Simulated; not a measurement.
An input for the program (WSe2 (layered bulk) (P6_3/mmc)):

```yaml
crystal:
  lattice:
    - [3.2306754271, 0.0, 0.0]
    - [-1.6153377135, 2.7978469912, 0.0]
    - [0.0, 0.0, 12.4136638]
  atoms:
    - { symbol: W, position: [0.3333333333, 0.6666666667, 0.25] }
    - { symbol: Se, position: [0.6666666667, 0.3333333333, 0.3854146476] }
    - { symbol: Se, position: [0.6666666667, 0.3333333333, 0.1145853524] }
    - { symbol: W, position: [0.6666666667, 0.3333333333, 0.75] }
    - { symbol: Se, position: [0.3333333333, 0.6666666667, 0.8854146476] }
    - { symbol: Se, position: [0.3333333333, 0.6666666667, 0.6145853524] }
kpoints:
  mp_grid: { grid: [6, 6, 2] }
  band_path:
    path:
      - [0.0, 0.0, 0.0]
      - [0.5, 0.0, 0.0]
      - [0.33333333, 0.33333333, 0.0]
      - [0.0, 0.0, 0.5]
      - [0.5, 0.0, 0.5]
      - [0.33333333, 0.33333333, 0.5]
      - [0.1666666667, 0.1666666667, 0.0]
    npoints: 1
hamiltonian:
  xc: hse06
  pseudopotentials: { kind: paw, paw: { folder: soft_1 } }
scf:
  occupations: { method: fixed }
  n_extra_bands: 6
output:
  eigenvalues: true
```

```sh
dft run input.yaml --threads 3 --pin off --max-ram 92160MiB --backend cuda --events-out ev --progress --plain --runs-dir out --devices 1 --max-vram 13GiB
```

Estimate wall time and host memory on 1 × NVIDIA H100 80GB HBM3 (shared by 6 runs) with 3 threads of AMD EPYC 7R13 (Zen 3), shared host.

It took 34 s; on shared hardware allow 17 s to 67 s. Peak host memory was 1.5 GiB. The sizes that set the cost: 2249 plane waves a state, 14 irreducible k points and 17 SCF cycles.

Exact exchange couples every pair of k points and filled bands, so it costs far more than a semilocal run.

[Paths, hosts, dates, memory and timing lines, banners, echoed tables and standing remarks are left out of the program output.]

[Logs are printed without paths, hosts, clocks, repeated set-up lines and the standing remarks that a program may print on its own settings, such as how far it seeks lower states.]

[Runs of the session that timed out or met a known fault of the program may be left out.]

[Cells called generated may have been cut or substituted from an entry of the Crystallography Open Database or the Materials Project.]

[Hosts, paths, dates, database ids (printed as entryN), source tags and the programs' standing remarks are cut or masked in the printed files.]
